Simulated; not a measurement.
Records of electronic-structure calculations.

## Localised basis functions on Be(0001)/Al(111) interface (148 atoms)

The cell holds 148 atoms: 100 Be and 48 Al. Cell: a = 11.443 Å, b = 11.443 Å, c = 24.142 Å, α = 90.0°, β = 90.0°, γ = 120.0°. It derives from Be and Al. hcp Be(0001), 2 repeat layers, 25 surface cells, strained +0.11 and +0.11 %; fcc Al(111), 3 layers, 16 cells, -0.11 and -0.11 %; outer planes 2.09 A apart, 12 A of vacuum above; not relaxed, displaced by a Gaussian of 0.02 A. Regions: Be, 100 atoms (100 Be); Al, 48 atoms (48 Al). Vacuum lies along c.

- method: Kohn-Sham DFT, PBE, PAW (set soft_2), plane waves (and 4 further levels or steps)
- program: unnamed code
- settings of one run: cutoff 420 eV, 2×2×1 k-mesh, cold occupations, smearing width 0.15 eV, threads 4, repeats 1×1×1
- cost: 11 runs, 32 min in all on 4 threads of Arm Neoverse V2, shared host (the runs of this entry)
- notes: The program’s warnings: slots ram shed and xc potential rough in thin density. 23 levels are partly filled, by over 2 % (on the run’s k-points), as in a metal. The geometry was built by rule, was displaced at random and isn’t relaxed at this level: its force components are 0.38 eV/Å r.m.s. The host structure and its lattice constant were typed by rule, without a check against the phase diagram. Beside vacuum, support functions can miss their usual error bounds without a warning.
- free energy per atom: -236.8039 eV/atom
- r.m.s. force component: 0.3791 eV/Å
- wall time of the 11 DFT runs: 32 min

Against plane waves at 420 eV, the forces differ by 0.32 meV/Å (0.085 %) with support functions medium, and by 0.15 meV/Å in the closest run (support functions high). Differences between support functions and plane waves include what basis error the plane-wave run still has.

[Hosts, paths, dates, database ids (printed as entryN), source tags and the programs' standing remarks are cut or masked in the printed files.]
